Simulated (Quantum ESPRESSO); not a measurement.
# InP (3C polytype, cell built by hand): band edges, effective masses and transport, part 4 of 6

Wanted: the gap, valleys, effective masses and constant-relaxation-time transport of InP (3C polytype, cell built by hand).

Quantum ESPRESSO 7.5; DFT PBEsol, scalar-relativistic, plane waves, GBRV ultrasoft pseudopotentials.

So far, gap on the ground-state mesh (eV): step 2 (a first look on a coarse mesh) 0.566; step 3 (relaxing the structure) 0.597. The relaxed cell has a = 5.859 Å (conventional setting).

**5. Band mesh and path**

Transport needs the bands over the whole zone. They are solved at fixed density on 18×18×18 points, with empty bands.

File nscf.in:

```
 &control
  verbosity = 'high'
    calculation='nscf',
    prefix='x',
    outdir='./tmp',
    pseudo_dir='./pseudo',
 /
 &system
  nbnd = 17
    ibrav=0,
    nat=2,
    ntyp=2,
    ecutwfc=40.0,
    ecutrho=240.0,
    occupations='fixed',
 /
 &electrons
  diago_full_acc = .true.
  diago_thr_init = 1.0d-9
    conv_thr=1.0d-12,
    mixing_beta=0.7,
    electron_maxstep=100,
 /
ATOMIC_SPECIES
 In    114.8180  In.upf
 P      30.9738  P.upf
CELL_PARAMETERS angstrom
     0.000000000    2.929453459    2.929453459
     2.929453459    0.000000000    2.929453459
     2.929453459    2.929453459    0.000000000
ATOMIC_POSITIONS crystal
 In     0.000000000   0.000000000   0.000000000
 P      0.750000000   0.750000000   0.750000000
K_POINTS automatic
 18 18 18 0 0 0
```

Launch:

```bash
OMP_NUM_THREADS=1 mpirun -n 4 pw.x -nk 4 -in nscf.in > nscf.out
```

What it wrote:

```text
[banner, memory and clock lines left out]
Program PWSCF v.7.5

     Atomic positions and unit cell read from directory:
     ./tmp/x.save/

     Message from routine setup:
     using ibrav=0 with symmetry is DISCOURAGED, use correct ibrav instead

     G-vector sticks info

     bravais-lattice index     =            0
     lattice parameter (alat)  =       7.8289  a.u.
     unit-cell volume          =     339.3020 (a.u.)^3
     number of atoms/cell      =            2
     number of atomic types    =            2
     number of electrons       =        18.00
     number of Kohn-Sham states=           17
     kinetic-energy cutoff     =      40.0000  Ry
     charge density cutoff     =     240.0000  Ry
     Exchange-correlation= SLA  PW   PSX  PSC
                           (   1   4  10   8   0   0   0)

     celldm(1)=   7.828895  celldm(2)=   0.000000  celldm(3)=   0.000000
     celldm(4)=   0.000000  celldm(5)=   0.000000  celldm(6)=   0.000000

     crystal axes: (cart. coord. in units of alat)
               a(1) = (   0.000000   0.707107   0.707107 )
               a(2) = (   0.707107   0.000000   0.707107 )
               a(3) = (   0.707107   0.707107   0.000000 )

     reciprocal axes: (cart. coord. in units 2 pi/alat)
               b(1) = ( -0.707107  0.707107  0.707107 )
               b(2) = (  0.707107 -0.707107  0.707107 )
               b(3) = (  0.707107  0.707107 -0.707107 )

     PseudoPot. # 1 for In read from file:
     ./pseudo/In.upf
     Pseudo is Ultrasoft + core correction, Zval = 13.0
     Using radial grid of  889 points,  6 beta functions with:
                l(1) =   0
                l(2) =   0
                l(3) =   1
                l(4) =   1
                l(5) =   2
                l(6) =   2
     Q(r) pseudized with  6 coefficients,  rinner =    1.400   1.400   1.400
                                                       1.400   1.400

     PseudoPot. # 2 for P  read from file:
     ./pseudo/P.upf
     Pseudo is Ultrasoft + core correction, Zval =  5.0
     Using radial grid of  903 points,  6 beta functions with:
                l(1) =   0
                l(2) =   0
                l(3) =   1
                l(4) =   1
                l(5) =   2
                l(6) =   2
     Q(r) pseudized with  8 coefficients,  rinner =    1.300   1.300   1.300
                                                       1.300   1.300

     atomic species   valence    mass     pseudopotential
     In               13.00   114.81800     In( 1.00)
     P                 5.00    30.97380     P ( 1.00)

     24 Sym. Ops. (no inversion) found

   Cartesian axes

     site n.     atom                  positions (alat units)
         1        In     tau(   1) = (   0.0000000   0.0000000   0.0000000  )
         2        P      tau(   2) = (   1.0606602   1.0606602   1.0606602  )

   Crystallographic axes

     site n.     atom                  positions (cryst. coord.)
         1        In     tau(   1) = (  0.0000000  0.0000000  0.0000000  )
         2        P      tau(   2) = (  0.7500000  0.7500000  0.7500000  )

     number of k points=   195
                       cart. coord. in units 2pi/alat
        k(    1) = (   0.0000000   0.0000000   0.0000000), wk =   0.0003429
        k(    2) = (   0.0392837   0.0392837  -0.0392837), wk =   0.0027435
        k(    3) = (   0.0785674   0.0785674  -0.0785674), wk =   0.0027435
        k(    4) = (   0.1178511   0.1178511  -0.1178511), wk =   0.0027435
        k(    5) = (   0.1571348   0.1571348  -0.1571348), wk =   0.0027435
        k(    6) = (   0.1964186   0.1964186  -0.1964186), wk =   0.0027435
        [...]

                       cryst. coord.
        k(    1) = (   0.0000000   0.0000000   0.0000000), wk =   0.0003429
        k(    2) = (  -0.0000000  -0.0000000   0.0555556), wk =   0.0027435
        k(    3) = (  -0.0000000  -0.0000000   0.1111111), wk =   0.0027435
        k(    4) = (   0.0000000   0.0000000   0.1666667), wk =   0.0027435
        k(    5) = (  -0.0000000  -0.0000000   0.2222222), wk =   0.0027435
        k(    6) = (  -0.0000000  -0.0000000   0.2777778), wk =   0.0027435
        [...]

     Dense  grid:    21331 G-vectors     FFT dimensions: (  40,  40,  40)

     Smooth grid:    11575 G-vectors     FFT dimensions: (  32,  32,  32)

     Dynamical RAM for                 wfc:       0.38 MB

     Dynamical RAM for     wfc (w. buffer):       0.38 MB

     Dynamical RAM for           str. fact:       0.65 MB

     Dynamical RAM for           local pot:       0.00 MB

     Dynamical RAM for          nlocal pot:       0.80 MB

     Dynamical RAM for                qrad:       2.49 MB

     Dynamical RAM for          rho,v,vnew:       2.44 MB

     Dynamical RAM for           G-vectors:       1.31 MB

     Dynamical RAM for          h,s,v(r/c):       0.05 MB

     Dynamical RAM for          <psi|beta>:       0.01 MB

     Dynamical RAM for                 psi:       0.75 MB

     Dynamical RAM for                hpsi:       0.75 MB

     Dynamical RAM for                spsi:       0.75 MB

     Dynamical RAM for      wfcinit/wfcrot:       0.76 MB

     Dynamical RAM for           addusdens:      15.46 MB

     The potential is recalculated from file :
     ./tmp/x.save/charge-density

     Starting wfcs are   13 randomized atomic wfcs +    4 random wfcs

     Band Structure Calculation
     Davidson diagonalization with overlap

     Computing kpt #:     1  of    49 on this pool

     Computing kpt #:     2  of    49 on this pool

     Computing kpt #:     3  of    49 on this pool

     Computing kpt #:     4  of    49 on this pool

     Computing kpt #:     5  of    49 on this pool

     Computing kpt #:     6  of    49 on this pool

     Computing kpt #:     7  of    49 on this pool

     Computing kpt #:     8  of    49 on this pool

     Computing kpt #:     9  of    49 on this pool

     Computing kpt #:    10  of    49 on this pool

     Computing kpt #:    11  of    49 on this pool

     Computing kpt #:    12  of    49 on this pool

     Computing kpt #:    13  of    49 on this pool

     Computing kpt #:    14  of    49 on this pool

     Computing kpt #:    15  of    49 on this pool

     Computing kpt #:    16  of    49 on this pool

[...]
Computing kpt #:    42  of    49 on this pool

     Computing kpt #:    43  of    49 on this pool

     Computing kpt #:    44  of    49 on this pool

     Computing kpt #:    45  of    49 on this pool

     Computing kpt #:    46  of    49 on this pool

     Computing kpt #:    47  of    49 on this pool

     Computing kpt #:    48  of    49 on this pool

     Computing kpt #:    49  of    49 on this pool

     ethr =  1.00E-09,  avg # of iterations = 45.9

     End of band structure calculation

          k = 0.0000 0.0000 0.0000 (  1459 PWs)   bands (ev):

    -7.2615  -7.2615  -7.2615  -7.1069  -7.1069  -4.6644   6.9029   6.9029
     6.9029   7.5001  10.9016  10.9016  10.9016  15.2424  16.3008  16.3008
    17.9319

          k = 0.0393 0.0393-0.0393 (  1447 PWs)   bands (ev):

    -7.2654  -7.2599  -7.2599  -7.1067  -7.1067  -4.6282   6.3574   6.8613
     6.8613   7.9325  10.9051  10.9641  10.9641  15.4426  16.0891  16.0891
    17.7431

          k = 0.0786 0.0786-0.0786 (  1441 PWs)   bands (ev):

    -7.2770  -7.2553  -7.2553  -7.1065  -7.1065  -4.5210   5.5383   6.7480
     6.7480   8.3874  10.9930  11.1307  11.1307  15.7209  15.7209  15.9206
    17.4376

          k = 0.1179 0.1179-0.1179 (  1432 PWs)   bands (ev):

    -7.2942  -7.2487  -7.2487  -7.1060  -7.1060  -4.3470   4.6782   6.5903
     6.5903   8.6075  11.2922  11.3467  11.3467  15.4421  15.4421  16.1734
    17.6246

     [... levels at further points cut ...]
          k =-0.7071 0.3143-0.0000 (  1444 PWs)   bands (ev):

    -7.4174  -7.1991  -7.1640  -7.1291  -7.0905  -2.1593   1.2205   3.9114
     3.9394  10.9012  11.0993  12.5835  13.1129  16.9845  18.0876  18.7853
    18.8297

     highest occupied, lowest unoccupied level (ev):     6.9029    7.5001

     XML data file, pseudopotentials, collected wavefunctions
```

The job ended after 35 s (4 MPI ranks of Intel Xeon at 2.50GHz (Skylake/Cascade Lake), shared host; peak memory 0.08 GiB; 2.3 min of CPU time).

Numbers from this step:

```yaml
gap_on_the_band_mesh: 0.5971 eV
```

**6. Bands along a path**

Eigenvalues along a path through the zone show the dispersion between the points of the mesh.

A path through the symmetry points, for the eye.

bands.in, as its differences from nscf.in of step 5:

```diff
@@ -2,3 +2,3 @@
   verbosity = 'high'
-    calculation='nscf',
+    calculation='bands',
     prefix='x',
@@ -33,3 +33,12 @@
  P      0.750000000   0.750000000   0.750000000
-K_POINTS automatic
- 18 18 18 0 0 0
+K_POINTS crystal
+ 50
+   0.000000000  0.000000000  0.000000000 1
+  -0.062500000 -0.062500000  0.000000000 1
+  -0.125000000 -0.125000000  0.000000000 1
+  -0.187500000 -0.187500000  0.000000000 1
+  -0.250000000 -0.250000000  0.000000000 1
+  -0.312500000 -0.312500000  0.000000000 1
+  -0.375000000 -0.375000000  0.000000000 1
+  -0.437500000 -0.437500000  0.000000000 1
+      [... 42 more points cut here ...]
```

Launch:

```bash
OMP_NUM_THREADS=1 mpirun -n 4 pw.x -nk 4 -in bands.in > bands.out
```

What it wrote:

```text
[banner, memory and clock lines left out]
Program PWSCF v.7.5

     Atomic positions and unit cell read from directory:
     ./tmp/x.save/

     Message from routine setup:
     using ibrav=0 with symmetry is DISCOURAGED, use correct ibrav instead

     G-vector sticks info

     bravais-lattice index     =            0
     lattice parameter (alat)  =       7.8289  a.u.
     unit-cell volume          =     339.3020 (a.u.)^3
     number of atoms/cell      =            2
     number of atomic types    =            2
     number of electrons       =        18.00
     number of Kohn-Sham states=           17
     kinetic-energy cutoff     =      40.0000  Ry
     charge density cutoff     =     240.0000  Ry
     Exchange-correlation= SLA  PW   PSX  PSC
                           (   1   4  10   8   0   0   0)

     celldm(1)=   7.828895  celldm(2)=   0.000000  celldm(3)=   0.000000
     celldm(4)=   0.000000  celldm(5)=   0.000000  celldm(6)=   0.000000

     crystal axes: (cart. coord. in units of alat)
               a(1) = (   0.000000   0.707107   0.707107 )
               a(2) = (   0.707107   0.000000   0.707107 )
               a(3) = (   0.707107   0.707107   0.000000 )

     reciprocal axes: (cart. coord. in units 2 pi/alat)
               b(1) = ( -0.707107  0.707107  0.707107 )
               b(2) = (  0.707107 -0.707107  0.707107 )
               b(3) = (  0.707107  0.707107 -0.707107 )

     PseudoPot. # 1 for In read from file:
     ./pseudo/In.upf
     Pseudo is Ultrasoft + core correction, Zval = 13.0
     Using radial grid of  889 points,  6 beta functions with:
                l(1) =   0
                l(2) =   0
                l(3) =   1
                l(4) =   1
                l(5) =   2
                l(6) =   2
     Q(r) pseudized with  6 coefficients,  rinner =    1.400   1.400   1.400
                                                       1.400   1.400

     PseudoPot. # 2 for P  read from file:
     ./pseudo/P.upf
     Pseudo is Ultrasoft + core correction, Zval =  5.0
     Using radial grid of  903 points,  6 beta functions with:
                l(1) =   0
                l(2) =   0
                l(3) =   1
                l(4) =   1
                l(5) =   2
                l(6) =   2
     Q(r) pseudized with  8 coefficients,  rinner =    1.300   1.300   1.300
                                                       1.300   1.300

     atomic species   valence    mass     pseudopotential
     In               13.00   114.81800     In( 1.00)
     P                 5.00    30.97380     P ( 1.00)

     24 Sym. Ops. (no inversion) found

   Cartesian axes

     site n.     atom                  positions (alat units)
         1        In     tau(   1) = (   0.0000000   0.0000000   0.0000000  )
         2        P      tau(   2) = (   1.0606602   1.0606602   1.0606602  )

   Crystallographic axes

     site n.     atom                  positions (cryst. coord.)
         1        In     tau(   1) = (  0.0000000  0.0000000  0.0000000  )
         2        P      tau(   2) = (  0.7500000  0.7500000  0.7500000  )

     number of k points=    50
                       cart. coord. in units 2pi/alat
        k(    1) = (   0.0000000   0.0000000   0.0000000), wk =   0.0400000
        k(    2) = (   0.0000000   0.0000000  -0.0883883), wk =   0.0400000
        k(    3) = (   0.0000000   0.0000000  -0.1767767), wk =   0.0400000
        k(    4) = (   0.0000000   0.0000000  -0.2651650), wk =   0.0400000
        k(    5) = (   0.0000000   0.0000000  -0.3535534), wk =   0.0400000
        k(    6) = (  -0.0000000  -0.0000000  -0.4419417), wk =   0.0400000
        [...]

                       cryst. coord.
        k(    1) = (   0.0000000   0.0000000   0.0000000), wk =   0.0400000
        k(    2) = (  -0.0625000  -0.0625000   0.0000000), wk =   0.0400000
        k(    3) = (  -0.1250000  -0.1250000   0.0000000), wk =   0.0400000
        k(    4) = (  -0.1875000  -0.1875000   0.0000000), wk =   0.0400000
        k(    5) = (  -0.2500000  -0.2500000   0.0000000), wk =   0.0400000
        k(    6) = (  -0.3125000  -0.3125000  -0.0000000), wk =   0.0400000
        [...]

     Dense  grid:    21331 G-vectors     FFT dimensions: (  40,  40,  40)

     Smooth grid:    11575 G-vectors     FFT dimensions: (  32,  32,  32)

     Dynamical RAM for                 wfc:       0.38 MB

     Dynamical RAM for     wfc (w. buffer):       0.38 MB

     Dynamical RAM for           str. fact:       0.65 MB

     Dynamical RAM for           local pot:       0.00 MB

     Dynamical RAM for          nlocal pot:       0.80 MB

     Dynamical RAM for                qrad:       2.49 MB

     Dynamical RAM for          rho,v,vnew:       2.44 MB

     Dynamical RAM for           G-vectors:       1.31 MB

     Dynamical RAM for          h,s,v(r/c):       0.05 MB

     Dynamical RAM for          <psi|beta>:       0.01 MB

     Dynamical RAM for                 psi:       0.75 MB

     Dynamical RAM for                hpsi:       0.75 MB

     Dynamical RAM for                spsi:       0.75 MB

     Dynamical RAM for      wfcinit/wfcrot:       0.76 MB

     Dynamical RAM for           addusdens:      15.46 MB

     The potential is recalculated from file :
     ./tmp/x.save/charge-density

     Starting wfcs are   13 randomized atomic wfcs +    4 random wfcs

     Band Structure Calculation
     Davidson diagonalization with overlap

     Computing kpt #:     1  of    13 on this pool

     Computing kpt #:     2  of    13 on this pool

     Computing kpt #:     3  of    13 on this pool

     Computing kpt #:     4  of    13 on this pool

     Computing kpt #:     5  of    13 on this pool

     Computing kpt #:     6  of    13 on this pool

     Computing kpt #:     7  of    13 on this pool

     Computing kpt #:     8  of    13 on this pool

     Computing kpt #:     9  of    13 on this pool

     Computing kpt #:    10  of    13 on this pool

     Computing kpt #:    11  of    13 on this pool

     Computing kpt #:    12  of    13 on this pool

     Computing kpt #:    13  of    13 on this pool

     ethr =  1.00E-09,  avg # of iterations = 43.8

     End of band structure calculation

          k = 0.0000 0.0000 0.0000 (  1459 PWs)   bands (ev):

    -7.2615  -7.2615  -7.2615  -7.1069  -7.1069  -4.6644   6.9029   6.9029
     6.9029   7.5001  10.9016  10.9016  10.9016  15.2424  16.3008  16.3008
    17.9319

          k = 0.0000 0.0000-0.0884 (  1443 PWs)   bands (ev):

    -7.2704  -7.2574  -7.2574  -7.1082  -7.1055  -4.6034   6.2228   6.7498
     6.7498   8.1714  10.7004  11.1067  11.1067  15.5382  15.6842  16.3348
    18.0646

          k = 0.0000 0.0000-0.1768 (  1439 PWs)   bands (ev):

    -7.2950  -7.2464  -7.2464  -7.1126  -7.1017  -4.4240   5.3209   6.3733
     6.3733   9.0125  10.2414  11.6406  11.6406  14.6093  16.4353  16.4572
    18.4609

          k = 0.0000 0.0000-0.2652 (  1447 PWs)   bands (ev):

    -7.3290  -7.2297  -7.2297  -7.1209  -7.0960  -4.1354   4.4158   5.9127
     5.9127   9.6454   9.7639  12.3681  12.3681  13.8639  16.5972  17.6051
    19.1133

     [... levels at further points cut ...]
          k = 0.0000 0.0000-0.7071 (  1428 PWs)   bands (ev):

    -7.4496  -7.1593  -7.1552  -7.1552  -7.0706  -2.2401   1.0744   4.5380
     4.5380   8.5373   9.0696  15.9646  16.4052  16.4052  17.5485  18.5862
    18.5862

     XML data file, pseudopotentials, collected wavefunctions
```

It took 11 s on 4 MPI ranks; peak memory 0.08 GiB.

Electronic bands along the path, in eV, zero at the Fermi or highest occupied level of the dense run; v1 is the highest filled band, c1 the lowest empty one:

```
    point     v3     v2     v1    c1    c2    c3    c4
        Γ   0.00   0.00   0.00  0.60  4.00  4.00  4.00
  halfway  -3.38  -1.44  -1.44  2.37  3.04  6.30  6.30
        X  -5.83  -2.37  -2.37  1.63  2.17  9.06  9.50
  halfway  -5.79  -2.80  -2.27  1.92  2.78  8.27  8.62
        U  -5.68  -3.37  -1.98  2.25  4.31  7.41  7.43
jump to K  -5.68  -3.37  -1.98  2.25  4.31  7.41  7.43
  halfway  -3.85  -2.06  -0.58  2.76  4.58  4.92  5.10
        Γ   0.00   0.00   0.00  0.60  4.00  4.00  4.00
  halfway  -3.49  -0.57  -0.57  1.69  4.71  4.71  5.21
        L  -5.81  -0.99  -0.99  1.39  4.73  4.73  6.94
  halfway  -5.62  -2.75  -1.67  3.09  4.07  5.80  7.12
        W  -5.68  -3.01  -2.98  4.20  4.32  5.46  6.07
  halfway  -5.76  -2.71  -2.70  2.57  3.02  7.56  7.62
        X  -5.83  -2.37  -2.37  1.63  2.17  9.06  9.50
```

The electronic bands as a text plot (rows in eV, shown from -5.8 to 4.0 only):

```
    3.8 |++              +         +++++                +  ++
    3.4 |  ++                                          +    +
    3.0 |    +++++     ++   ++++                      +      +
    2.6 |    +++  +        +    +++                  +       +++
    2.2 |  ++   ++ ++++ +++                         +         + +
    1.7 |         ++++++           ++    ++++++   ++           ++
    1.3 | +                          +         +++
    0.9 |                               +
    0.5 |+                            ++
    0.1 |*                           ****
   -0.3 | *                      *****   ***
   -0.7 | ***                   *  ***  *   ****
   -1.1 |    *              ****                *****
   -1.5 |  ** **           *     **      **         ***
   -1.9 |       ***      **     *  **                  *
   -2.3 |    *     ******                  *         *  *      **
   -2.8 |              *      ** **                   *  * ****
   -3.2 |               **  **                         *****
   -3.6 |     **          **                *
   -4.0 |                       *
   -4.4 |       **                           **
   -4.8 |         *           **
   -5.2 |                   **                 *
   -5.6 |          *********                    *****************
         Γ           X  U|K            Γ         L        W     X
```

The path shows a direct gap of 0.60 eV (valence top at Γ, conduction bottom at Γ).

[end of part 4 of 6]

[Launcher and loader lines and one remark on files are left out of these logs.]

[Logs are printed without paths, hosts, clocks, repeated set-up lines and the standing remarks that a program may print on its own settings, such as how far it seeks lower states.]

[Hosts, paths, dates, database ids (printed as entryN), source tags and the programs' standing remarks are cut or masked in the printed files.]
